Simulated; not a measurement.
# Photoemission of a BP sheet with a substitutional Mn in every 18 sites, part 2 of 5

Aim: core-level components, unfolded bands and work function of a BP sheet with a substitutional Mn in every 18 sites.

DFT, PBE, plane-wave PAW, default files, scalar-relativistic.

So far, gap on the path (eV): step 2 (the plain sheet) 0.894.

### Step 3. Relaxing the atoms

System of this step: MnB8P9. The cell holds 18 atoms: 1 Mn, 8 B and 9 P. Its edges and angles: a = 9.630 Å, b = 9.630 Å, c = 14.609 Å, α = 90.0°, β = 90.0°, γ = 120.0°. It derives from BP. How the cell was made: modified sheet; atom substituted; group: Mn. Vacuum lies along c.

Levels and vacuum steps follow bond lengths, so the atoms are relaxed first. A dipole correction cancels the field between unlike faces.

File input.yaml:

```yaml
crystal:
  lattice:
    - [9.63, 0.0, 0.0]
    - [-4.815, 8.3398246384, 0.0]
    - [0.0, 0.0, 14.6093741504]
  atoms:
    - { symbol: Mn, position: [0.445396795, 0.556473824, 0.520855587], spin: 4.0 }
    - { symbol: B, position: [0.109938737, 0.221907976, 0.483027314] }
    - { symbol: B, position: [0.445032714, 0.222645578, 0.482936861] }
    - { symbol: B, position: [0.446230629, 0.885443411, 0.482450368] }
    - { symbol: P, position: [0.223917543, 0.778099212, 0.482352884] }
    - { symbol: P, position: [0.555911478, 0.445789724, 0.482192826], spin: 0.3 }
    - { symbol: B, position: [0.778441717, 0.885598165, 0.481315942] }
    - { symbol: B, position: [0.110661713, 0.55260334, 0.481313763] }
    - { symbol: B, position: [0.77707293, 0.556239363, 0.481206104] }
    - { symbol: P, position: [0.887764896, 0.110683182, 0.481183766] }
    - { symbol: P, position: [0.891639266, 0.443533627, 0.481022661] }
    - { symbol: P, position: [0.888746085, 0.77606358, 0.480940622] }
    - { symbol: B, position: [0.776471944, 0.220638292, 0.480645273] }
    - { symbol: P, position: [0.55616843, 0.109348746, 0.480499978] }
    - { symbol: P, position: [0.553904075, 0.776685674, 0.480499951], spin: 0.3 }
    - { symbol: P, position: [0.221875881, 0.444822461, 0.479795151], spin: 0.3 }
    - { symbol: B, position: [0.110273648, 0.889156217, 0.479667918] }
    - { symbol: P, position: [0.221530468, 0.112506593, 0.479144413] }
magnetization:
  spin_polarized: true
kpoints:
  mp_grid: { grid: [3, 3, 1] }
scf:
  occupations: { method: fermi_dirac, width: 0.03 }
  n_extra_bands: 14
hamiltonian:
  xc: pbe
  pseudopotentials: { kind: paw }
output:
  forces: true
  write_potential: true
  volumetric_format: []
efield:
  axis: 3
  dipole_correction: true
relax:
  f_tol: 0.03
  max_steps: 45
```

On the command line:

```console
> dft run input.yaml --threads 4 --pin off --max-ram 14336MiB --backend cpu --events-out ev --progress --plain --runs-dir out
```

Numbers of over 12 decimals in the logs are rounded to 6 here.

What it wrote:

```text
Warning: the band count 56 (scf.n_extra_bands) hosts the net moment |M| = 4.9000 μB (N_el = 84) but caps the reachable moment at 2·n_bands − N_el = 28.0000 μB, below the 63 bands that the automatic rule leaves for it — a moment growing past the seed, or the majority channel's smearing tail, pins there with fewer empty majority states than that count leaves; raise or omit scf.n_extra_bands unless the cap is intended
[...]
Crystal: 18 atoms, lattice volume = 1173.316 Å³
Basis set: ecut = 420 eV, 22855 PW (Γ), exchange–correlation on 144×144×200 points (8 copies of the dense FFT grid, shifted against one another)
Bands: 56, of which v1, the nominal top of the filled ones, is band 42 counted from 1 (41 counted from 0)
Symmetry: 1 space group operations
k-points: 5 of 9 (time reversal used)
[...]
Starting moments: Σ|m| = 4.9 μB on 4 of 18 sites
[...]
SCF iter   1: F=—  HF=-11939.359914 eV  |F-HF|=—  |Δ(HF+E_count)|=         —  Δρ=2.19e-2 (↑2.19e-2 ↓2.07e-2)  dr2=2.58e1  dr2_m=5.12e-1  M=3.775 μB ∫|m|=4.042 μB  β_m=1.00  ethr=3.10e-3  p=0.000 e·Å  D=6.01e-8 V/Å  ΔV_dip=-0.00 eV  dr2_dipole=1.87e-2  V_vac-E_F(+/−)=6.46/6.46 eV  ⟨swp⟩=10.6  Hψ=3379  notcnv=0
[...]
efield: sawtooth ramp at fractional position 0.9500 (placed from the atoms, in the widest stretch of the axis that holds none; the zero of the levels goes with the place), width 0.1000; the density the first Hamiltonian is built on has a dipole p = 0.000 e·Å; the dipole correction subtracts the counter field D = 6.01e-8 V/Å, which shifts the + side's vacuum level by -0.00 eV against the − side's; the planar-averaged density in the ramp window peaks in size at 2.2e-7 e/Å³
[...]
spin=Collinear: Resta preconditioning applied to the charge; magnetization (m = ρ↑ − ρ↓) channel mixes plain (no charge-response kernel on spin).
SCF iter   2: F=—  HF=-11935.823074 eV  |F-HF|=—  |Δ(HF+E_count)|=    3.54e0  Δρ=1.22e-2 (↑1.20e-2 ↓1.22e-2)  dr2=8.11e0  dr2_m=1.61e-2  M=3.999 μB ∫|m|=4.354 μB  β_m=1.00  ethr=3.10e-3  p=0.085 e·Å  D=1.31e-2 V/Å  ΔV_dip=-0.19 eV  dr2_dipole=3.19e-3  V_vac-E_F(+/−)=5.89/6.08 eV  ⟨swp⟩=3.9  Hψ=1203  notcnv=0  defer=57  κ⁻¹=1.0e0(r=1)
density mixer auto → broyden: gapped, with many states about μ (density of states about μ 0.48 of a free-electron gas's, 110 screened modes)
SCF iter   3: F=—  HF=-11939.571063 eV  |F-HF|=—  |Δ(HF+E_count)|=    3.75e0  Δρ=8.05e-3 (↑8.05e-3 ↓7.09e-3)  dr2=2.44e0  dr2_m=6.33e-2  M=3.999 μB ∫|m|=4.392 μB  β_m=1.00  ethr=3.10e-3  p=0.050 e·Å  D=7.78e-3 V/Å  ΔV_dip=-0.11 eV  dr2_dipole=7.01e-4  V_vac-E_F(+/−)=5.40/5.52 eV  ⟨swp⟩=4.6  Hψ=1270  notcnv=0  defer=59  κ⁻¹=2.1e-1(r=2)
[...]
SCF iter  15: F=-11943.572621 eV  HF=-11943.572621 eV  |F-HF|=2.80e-7  |Δ(HF+E_count)|=   3.61e-6  Δρ=7.96e-6 (↑7.96e-6 ↓6.82e-6)  dr2=9.36e-7  dr2_m=2.46e-7  M=1.557 μB ∫|m|=1.892 μB  ethr=5.37e-9  p=0.100 e·Å  D=1.54e-2 V/Å  ΔV_dip=-0.22 eV  dr2_dipole=5.78e-9  V_vac-E_F(+/−)=4.72/4.95 eV  ⟨swp⟩=11.8  Hψ=5338  notcnv=0
SCF 1 converged in 15 iterations: F = -11943.572621 eV  dr2 = 9.36e-7
[...]
relax step   1: F+E_penalty+E_count = -11943.57262110 eV  Δ(F+E_penalty+E_count) = +0.000e0 eV  max|allowed force component| = 5.573e0 eV/Å  Δτ_max = 0.0000 Å  (15 SCF iters, dr2 threshold 2.25e-5 eV, accepted)
[...]
Starting moments: Σ|m| = 4.9 μB on 4 of 18 sites; this step starts from the density that it was given
[...]
iter 1 solved again at ethr=4.52e-4 eV; its pass at ethr=3.10e-3 eV (dr2=3.80e-1 eV) is discarded
SCF iter   1: F=—  HF=-11943.315671 eV  |F-HF|=—  |Δ(HF+E_count)|=         —  Δρ=1.57e-2 (↑1.36e-2 ↓1.57e-2)  dr2=3.94e-1  dr2_m=2.16e0  M=1.694 μB ∫|m|=2.039 μB  β_m=1.00  ethr=4.52e-4  p=0.100 e·Å  D=1.54e-2 V/Å  ΔV_dip=-0.22 eV  dr2_dipole=2.32e-4  V_vac-E_F(+/−)=4.75/4.98 eV  ⟨swp⟩=2.0  Hψ=3010  notcnv=0  defer=40
efield: sawtooth ramp at fractional position 0.9500 (handed on by an earlier solve), width 0.1000; the density the first Hamiltonian is built on has a dipole p = 0.100 e·Å; the dipole correction subtracts the counter field D = 1.54e-2 V/Å, which shifts the + side's vacuum level by -0.22 eV against the − side's; the planar-averaged density in the ramp window peaks in size at 2.4e-7 e/Å³
[...]
spin=Collinear: LDOS preconditioning applied to the charge; magnetization (m = ρ↑ − ρ↓) channel mixes plain (no charge-response kernel on spin).
SCF iter   2: F=—  HF=-11944.765691 eV  |F-HF|=—  |Δ(HF+E_count)|=         —  Δρ=3.29e-3 (↑3.29e-3 ↓2.35e-3)  dr2=1.51e-1  dr2_m=1.98e-2  M=1.857 μB ∫|m|=2.216 μB  β_m=0.30  ethr=4.52e-4  p=0.112 e·Å  D=1.73e-2 V/Å  ΔV_dip=-0.25 eV  dr2_dipole=2.09e-6  V_vac-E_F(+/−)=4.69/4.94 eV  ⟨swp⟩=3.0  Hψ=1119  notcnv=0  defer=54
[...]
density mixer auto → msr1: a metal under ldos (density of states about μ 0.47 of a free-electron gas's, 110 screened modes)
SCF iter   3: F=—  HF=-11944.806421 eV  |F-HF|=—  |Δ(HF+E_count)|=   4.07e-2  Δρ=2.70e-3 (↑2.70e-3 ↓1.61e-3)  dr2=8.37e-2  dr2_m=2.03e-2  M=1.913 μB ∫|m|=2.277 μB  β_m=0.65  ethr=1.80e-4  p=0.127 e·Å  D=1.96e-2 V/Å  ΔV_dip=-0.29 eV  dr2_dipole=2.49e-6  V_vac-E_F(+/−)=4.63/4.92 eV  ⟨swp⟩=2.4  Hψ=669  notcnv=0  defer=54
[...]
SCF iter   9: F=-11944.842295 eV  HF=-11944.842309 eV  |F-HF|=1.48e-5  |Δ(HF+E_count)|=   2.12e-5  Δρ=4.86e-5 (↑1.87e-5 ↓4.86e-5)  dr2=2.36e-5  dr2_m=6.00e-6  M=1.995 μB ∫|m|=2.435 μB  ethr=1.65e-8  p=0.166 e·Å  D=2.55e-2 V/Å  ΔV_dip=-0.37 eV  dr2_dipole=2.51e-7  V_vac-E_F(+/−)=4.44/4.81 eV  ⟨swp⟩=12.1  Hψ=5357  notcnv=0
SCF 2 converged in 9 iterations: F = -11944.842295 eV  dr2 = 2.36e-5
[...]
relax step   2: F+E_penalty+E_count = -11944.84229452 eV  Δ(F+E_penalty+E_count) = -1.270e0 eV  max|allowed force component| = 2.251e0 eV/Å  Δτ_max = 0.1946 Å  (9 SCF iters, dr2 threshold 1.00e-4 eV, accepted)
[...]
SCF iter  13: F=-11945.113721 eV  HF=-11945.113719 eV  |F-HF|=1.96e-6  |Δ(HF+E_count)|=   2.90e-5  Δρ=4.04e-5 (↑1.24e-5 ↓4.04e-5)  dr2=7.99e-6  dr2_m=3.54e-6  M=2.002 μB ∫|m|=2.543 μB  ethr=8.69e-9  p=0.228 e·Å  D=3.52e-2 V/Å  ΔV_dip=-0.51 eV  dr2_dipole=1.80e-8  V_vac-E_F(+/−)=4.18/4.70 eV  ⟨swp⟩=10.9  Hψ=5130  notcnv=0
SCF 3 converged in 13 iterations: F = -11945.113721 eV  dr2 = 7.99e-6
relax step   3: F+E_penalty+E_count = -11945.11372112 eV  Δ(F+E_penalty+E_count) = -2.714e-1 eV  max|allowed force component| = 2.237e-1 eV/Å  Δτ_max = 0.1947 Å  (13 SCF iters, dr2 threshold 1.00e-4 eV, accepted)
[... from here on, the SCF cycles and remarks between the steps are left out ...]
relax step   4: F+E_penalty+E_count = -11945.15467742 eV  Δ(F+E_penalty+E_count) = -4.096e-2 eV  max|allowed force component| = 2.064e-1 eV/Å  Δτ_max = 0.0960 Å  (13 SCF iters, dr2 threshold 3.13e-6 eV, accepted)
relax step   5: F+E_penalty+E_count = -11945.19032194 eV  Δ(F+E_penalty+E_count) = -3.564e-2 eV  max|allowed force component| = 2.044e-1 eV/Å  Δτ_max = 0.1948 Å  (10 SCF iters, dr2 threshold 2.66e-6 eV, accepted)
relax step   6: F+E_penalty+E_count = -11945.19571113 eV  Δ(F+E_penalty+E_count) = -5.389e-3 eV  max|allowed force component| = 1.681e-1 eV/Å  Δτ_max = 0.1012 Å  (10 SCF iters, dr2 threshold 3.56e-5 eV, accepted)
relax step   7: F+E_penalty+E_count = -11945.23070783 eV  Δ(F+E_penalty+E_count) = -3.500e-2 eV  max|allowed force component| = 1.646e-1 eV/Å  Δτ_max = 0.2000 Å  (12 SCF iters, dr2 threshold 1.91e-5 eV, accepted)
relax step   8: F+E_penalty+E_count = -11945.27858155 eV  Δ(F+E_penalty+E_count) = -4.787e-2 eV  max|allowed force component| = 1.707e-1 eV/Å  Δτ_max = 0.1951 Å  (11 SCF iters, dr2 threshold 1.83e-5 eV, accepted)
relax step   9: F+E_penalty+E_count = -11945.32811978 eV  Δ(F+E_penalty+E_count) = -4.954e-2 eV  max|allowed force component| = 2.520e-1 eV/Å  Δτ_max = 0.1952 Å  (9 SCF iters, dr2 threshold 2.80e-5 eV, accepted)
relax step  10: F+E_penalty+E_count = -11945.36840278 eV  Δ(F+E_penalty+E_count) = -4.028e-2 eV  max|allowed force component| = 2.105e-1 eV/Å  Δτ_max = 0.1964 Å  (8 SCF iters, dr2 threshold 6.35e-5 eV, accepted)
relax step  11: F+E_penalty+E_count = -11945.37084929 eV  Δ(F+E_penalty+E_count) = -2.447e-3 eV  max|allowed force component| = 2.199e-1 eV/Å  Δτ_max = 0.1410 Å  (11 SCF iters, dr2 threshold 3.09e-5 eV, accepted)
relax step  12: F+E_penalty+E_count = -11945.38115956 eV  Δ(F+E_penalty+E_count) = -1.031e-2 eV  max|allowed force component| = 5.331e-2 eV/Å  Δτ_max = 0.0806 Å  (9 SCF iters, dr2 threshold 3.37e-5 eV, accepted)
SCF iter   1: F=—  HF=-11945.379001 eV  |F-HF|=—  |Δ(HF+E_count)|=         —  Δρ=8.40e-4 (↑6.44e-4 ↓8.40e-4)  dr2=1.50e-3  dr2_m=5.30e-3  M=2.004 μB ∫|m|=2.766 μB  β_m=1.00  ethr=8.12e-6  p=0.151 e·Å  D=2.33e-2 V/Å  ΔV_dip=-0.34 eV  dr2_dipole=1.07e-6  V_vac-E_F(+/−)=4.32/4.66 eV  ⟨swp⟩=4.0  Hψ=1482  notcnv=0  defer=63
[...]
SCF iter  12: F=-11945.381652 eV  HF=-11945.381652 eV  |F-HF|=2.42e-8  |Δ(HF+E_count)|=   9.73e-9  Δρ=7.33e-7 (↑4.75e-7 ↓7.33e-7)  dr2=2.64e-8  dr2_m=2.73e-10  M=2.004 μB ∫|m|=2.759 μB  ethr=1.73e-12  p=0.154 e·Å  D=2.38e-2 V/Å  ΔV_dip=-0.35 eV  dr2_dipole=1.62e-10  V_vac-E_F(+/−)=4.31/4.66 eV  ⟨swp⟩=6.9  Hψ=3541  notcnv=0
SCF 13 converged in 12 iterations: F = -11945.381652 eV  dr2 = 2.64e-8
relax step  13: F+E_penalty+E_count = -11945.38165182 eV  Δ(F+E_penalty+E_count) = -4.923e-4 eV  max|allowed force component| = 2.255e-2 eV/Å  Δτ_max = 0.0147 Å  (12 SCF iters, accepted)
NSCF: frozen V_eff on 5 k-points
the band table was solved once a step of the walk had ended and its energy, with any forces and stress, was formed, with the checks that follow a solve (3862 applications of the Hamiltonian). They found nothing against the state; the energy, forces and stress were not computed again (output.eigenvalues in the input reference)
WARN: The output density's exchange-correlation potential varies sharply where the density is thin. Do not read a vacuum level from v_tot or v_xc, or from such a field of the output density. On a cell that repeats whose density bears no net charge and no dipole along the vacuum's axis use v_es (v_loc + v_h of the components); under efield.dipole_correction with no amplitude use v_es + v_field, which holds any externa [...]
SCF converged after 12 iterations
Stability not checked: this state was not tested for a lower state beside it, because the mixer in use, unlike msr1, does not test its closes by its own steps (another_mixer; see scf.mixing.algorithm and scf.lower_state_search)
Magnetization: 2.0040 μB (43.0020 up, 40.9980 down)
Absolute magnetization: 2.7628 μB (∫|ρ↑−ρ↓|, with the PAW one-centre terms)
[...]
Per-site moments (μB) at R_I (Å): [(1.775388, 0.887473), (0.010895, 0.769093), (0.000227649, 0.763913), (0.000199308, 0.763922), (-0.0021888, 0.769677), (-0.032662, 0.769615), (0.011414, 0.767595), (0.010861, 0.769019), (0.011386, 0.767606), (-0.0044047, 0.765820), (-0.00443081, 0.765778), (-0.00573245, 0.766381), (0.012340, 0.763705), (-0.00817067, 0.763705), (-0.032643, 0.769638), (-0.018032, 0.789114), (0.00455349, 0.766381), (-0.00222264, 0.769700)]
Free energy (F): -11945.381652 eV
[...]
Internal energy: -11945.380742 eV  (E = F + TS)
E sigma→0 (E₀):  -11945.381197 eV
Entropy (-TS):   -0.000910 eV (-0.051 meV/atom)
Fermi energy:    -1.833501 eV
Dipole field:    D = 0.023816 V/Å  (p = 0.154426 e·Å, saw-weighted, corrected)
Work function:   Φ+ = 4.3145 eV   Φ− = 4.6624 eV
Levels:          The Fermi level and band energies are counted from a zero that moves with the ramp; work functions are not
[...]
--- Forces (eV/Å), atoms counted from 1 ---
  atom   1  Mn    -0.00190291    -0.00186275    -0.00448403
  atom   2  B     -0.00363259     0.00618932     0.01685001
  atom   3  B      0.00085001     0.01103321    -0.01540763
  atom   4  B      0.00642795    -0.00359044     0.00042582
  atom   5  P      0.00419190    -0.00343015     0.00413117
  atom   6  P      0.00245295    -0.00521188     0.00563898
  atom   7  B     -0.00249974    -0.00181840    -0.01046593
  atom   8  B      0.00524051    -0.00520747     0.00774467
  atom   9  B     -0.00299867    -0.00087353    -0.00090857
  atom  10  P     -0.00151172     0.00179266    -0.00350361
  atom  11  P     -0.00110319    -0.00313427    -0.00291884
  atom  12  P     -0.00078739    -0.00221139     0.01042912
  atom  13  B      0.00134355    -0.00156145     0.00196480
  atom  14  P      0.00394819     0.00201810     0.00629254
  atom  15  P     -0.00261619     0.00613378     0.00158900
  atom  16  P     -0.00234979    -0.00136020    -0.00069602
  atom  17  B     -0.00393695    -0.00320752    -0.02254884
  atom  18  P     -0.00116745     0.00627013     0.00594570
  max |Σ_I F_I| component: 7.83e-5 eV/Å
--- Band table (eV; the first three rows and the last of 10) ---
  k-point 0 ↑: bands = [... 38 lower, -3.6415, -3.2260, -3.2127, -2.5703, -2.0460, -1.6562, -1.5787, -0.7157, ... 10 higher]
  k-point 1 ↑: bands = [... 38 lower, -3.5446, -3.3802, -2.9862, -2.8399, -2.6294, -1.5492, -1.3730, -0.9032, ... 10 higher]
  k-point 2 ↑: bands = [... 38 lower, -3.5334, -3.4751, -2.9958, -2.7810, -2.6002, -1.6676, -1.2874, -0.9249, ... 10 higher]
  k-point 4 ↓: bands = [... 38 lower, -3.1855, -3.0021, -2.0037, -1.5749, -1.2056, -1.0126, -0.9275, -0.6226, ... 10 higher]
--- Relaxed structure (13 steps of the walk, 13 accepted, 0 SCFs on fresh bases) ---
  F+E_penalty+E_count = -11945.38165182 eV   max|allowed force component| = 2.255e-2 eV/Å
  atoms:
    - { symbol: Mn, position: [0.391596, 0.528402, 0.535170] }
    - { symbol: B, position: [0.115256, 0.225402, 0.467227] }
    - { symbol: B, position: [0.450201, 0.224319, 0.485461] }
    - { symbol: B, position: [0.450240, 0.891142, 0.485260] }
    - { symbol: P, position: [0.226451, 0.778231, 0.477192] }
    - { symbol: P, position: [0.556684, 0.445078, 0.505988] }
    - { symbol: B, position: [0.779432, 0.889190, 0.490067] }
    - { symbol: B, position: [0.115275, 0.555163, 0.467368] }
    - { symbol: B, position: [0.779435, 0.555582, 0.489851] }
    - { symbol: P, position: [0.893115, 0.111871, 0.481503] }
    - { symbol: P, position: [0.893124, 0.446575, 0.481480] }
    - { symbol: P, position: [0.891901, 0.778628, 0.486405] }
    - { symbol: B, position: [0.782624, 0.223983, 0.480673] }
    - { symbol: P, position: [0.560640, 0.112960, 0.479361] }
    - { symbol: P, position: [0.556657, 0.776898, 0.506151] }
    - { symbol: P, position: [0.217402, 0.441383, 0.423295] }
    - { symbol: B, position: [0.114503, 0.889909, 0.481421] }
    - { symbol: P, position: [0.226442, 0.113524, 0.477178] }
```

Run time: 6.3 min. Hardware: 4 threads of Arm Neoverse V2, shared host; peak memory 2 GiB; 25 min of CPU time.

Relaxation path:

| step | energy less that of the first step (eV) | largest force component (eV/Å) |
| --- | --- | --- |
| 1 | 0.0000 | 5.5729 |
| 2 | -1.2697 | 2.2511 |
| 3 | -1.5411 | 0.2237 |
| 4 | -1.5821 | 0.2064 |
| 5 | -1.6177 | 0.2044 |
| 6 | -1.6231 | 0.1681 |
| 7 | -1.6581 | 0.1646 |
| 8 | -1.7060 | 0.1707 |
| 9 | -1.7555 | 0.2520 |
| 10 | -1.7958 | 0.2105 |
| 11 | -1.7982 | 0.2199 |
| 12 | -1.8085 | 0.0533 |
| 13 | -1.8090 | 0.0226 |

The atoms that moved most (Å):

| atom | dx | dy | dz | length |
| --- | --- | --- | --- | --- |
| P16 | -0.027 | -0.029 | -0.825 | 0.826 |
| Mn1 | -0.383 | -0.234 | 0.209 | 0.495 |
| P15 | 0.025 | 0.002 | 0.375 | 0.376 |
| P6 | 0.011 | -0.006 | 0.348 | 0.348 |
| B2 | 0.034 | 0.029 | -0.231 | 0.235 |
| B8 | 0.032 | 0.021 | -0.204 | 0.207 |
| B7 | -0.008 | 0.030 | 0.128 | 0.132 |
| B9 | 0.026 | -0.005 | 0.126 | 0.129 |

This step gave:

| Item | Value |
| --- | --- |
| free energy | -11945.3817 eV |
| energy at zero smearing | -11945.3812 eV |
| smearing term TS | 9.10e-4 eV |
| Fermi energy | -1.834 eV |
| gap by band count | 0.3361 eV |
| magnetization | 2.004 μB |
| absolute magnetization | 2.763 μB |
| symmetry operations | 1 |
| work function, upper face | 4.314 eV |
| work function, lower face | 4.662 eV |

The relaxation ends 101 meV an atom lower, with a largest force component of 0.023 eV/Å.

(Continued in part 3 of 5.)

[Logs are printed without paths, hosts, clocks, repeated set-up lines and the standing remarks that a program may print on its own settings, such as how far it seeks lower states.]

[Hosts, paths, dates, database ids (printed as entryN), source tags and the programs' standing remarks are cut or masked in the printed files.]

[Maps of the electrostatic potential energy from the program leave out the sawtooth potential of an applied field or a dipole correction, so their vacuum need not be flat; work functions include it.]
